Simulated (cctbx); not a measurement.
**What is wrong with this refinement?**

Cell a = 9.3760 Å, b = 9.3760 Å, c = 20.6790 Å, α = 90.00°, β = 90.00°, γ = 90.00°; space group P4/ncc (no. 130, origin choice 1). The compound is TiTe4.

The data are simulated with cctbx, not measured: Ag Kα, λ = 0.56087 Å, to d = 0.65 Å, 70 % of the full sphere, strongest reflection 5000 counts, noise from counting, a 3 % proportional error and a noise floor of 15 counts (s.d.); no absorption, and some extinction, which the refinements don't model.

An anisotropic refinement with weights 1/σ² prints:

```text
Rint 0.101, 64 unique reflections to 2.01 A
cycle     R1     wR2    GooF  max shift (A)
   1  0.0337  0.0542   1.543   0.00000
final R1 0.0337 wR2 0.0542 GooF 1.543  parameters 36  data/parameter 1.8
atom        x        y        z      Ueq    occ   su(xyz)  su(Uiso or U11)
Te1    0.90840  0.26348  0.99540   0.0093  1.000  0.01155  0.0690
Te2    0.59715  0.21916  0.33284   0.0058  1.000  0.00736  0.0556
Te3    0.58521  0.76300  0.16580   0.0063  1.000  0.00669  0.0707
Ti1    0.50000  0.00000  0.58409   0.0088  1.000  0.01878  0.1322
Ti2    0.50000  0.00000  0.73609   0.0096  1.000  0.01452  0.2120
Ti3    0.50000  0.00000  0.42882   0.0102  1.000  0.01864  0.1471
difference map: max 1.06 min -1.13 rms 0.37
Q1    0.0372  0.3200  0.2137   16    1.07  1.17 A from Te2
Q2    0.0000  0.5000  0.4545    4    1.07  0.80 A from Ti1
Q3    0.1687  0.2513  0.6148   16    0.99  1.85 A from Te2
Q4    0.0293  0.2393  0.8737   16    0.92  1.00 A from Te3
Q5    0.0500  0.2000  0.3542   16    0.84  1.46 A from Te3
Q6    0.1476  0.1476  0.7500    8    0.74  2.13 A from Te3
```

**Question.** Can this result stand? If not, what is the likely fault?

Mend it. The fault: data cut at low resolution. Against the right model at the same level, R1 goes from 0.0565 to 0.0337 and GooF from 0.96 to 1.54. The atoms are right, but there are too few data for the parameters: R1 flatters and the s.u.s grow. Data per parameter fall from 48.5 to 1.8.

The compound is TiTe4. The right model at the same level gives:

```text
Rint 0.282, 1745 unique reflections to 0.65 A
cycle     R1     wR2    GooF  max shift (A)
   1  0.0575  0.0887   0.975   0.00775
   2  0.0565  0.0878   0.964   0.00035
final R1 0.0565 wR2 0.0878 GooF 0.964  parameters 36  data/parameter 48.5
atom        x        y        z      Ueq    occ   su(xyz)  su(Uiso or U11)
Te1    0.90794  0.26334  0.99552   0.0093  1.000  0.00028  0.0008
Te2    0.59704  0.21924  0.33277   0.0058  1.000  0.00017  0.0005
Te3    0.58487  0.76312  0.16573   0.0062  1.000  0.00018  0.0006
Ti1    0.50000  0.00000  0.58447   0.0094  1.000  0.00086  0.0018
Ti2    0.50000  0.00000  0.73647   0.0103  1.000  0.00073  0.0031
Ti3    0.50000  0.00000  0.42884   0.0102  1.000  0.00053  0.0024
difference map: max 9.12 min -9.46 rms 2.27
Q1    0.0000  0.5000  0.3920    4    9.21  0.49 A from Ti1
Q2    0.0819  0.2191  0.4293   16    8.97  1.43 A from Te1
Q3    0.0000  0.5000  0.1310    4    8.91  1.24 A from Ti3
Q4    0.0000  0.0000  0.0402    8    8.45  2.72 A from Te1
Q5    0.0966  0.1812  0.2224   16    8.38  1.47 A from Te2
Q6    0.0543  0.4569  0.2586   16    8.37  0.66 A from Ti2
```

This is a model crystal, built by substitution and not relaxed, with assumed displacement parameters.

Measured cost of the runs behind these results (cctbx, TiTe4), all on 1 thread of Arm Neoverse V2, shared host:

| run | wall time |
| --- | --- |
| refinement | 0.51 s |
| refinement (altered settings) | 0.4 s |

[Middle refinement cycles are left out of these outputs.]

[Logs are printed without paths, hosts, clocks, repeated set-up lines and the standing remarks that a program may print on its own settings, such as how far it seeks lower states.]
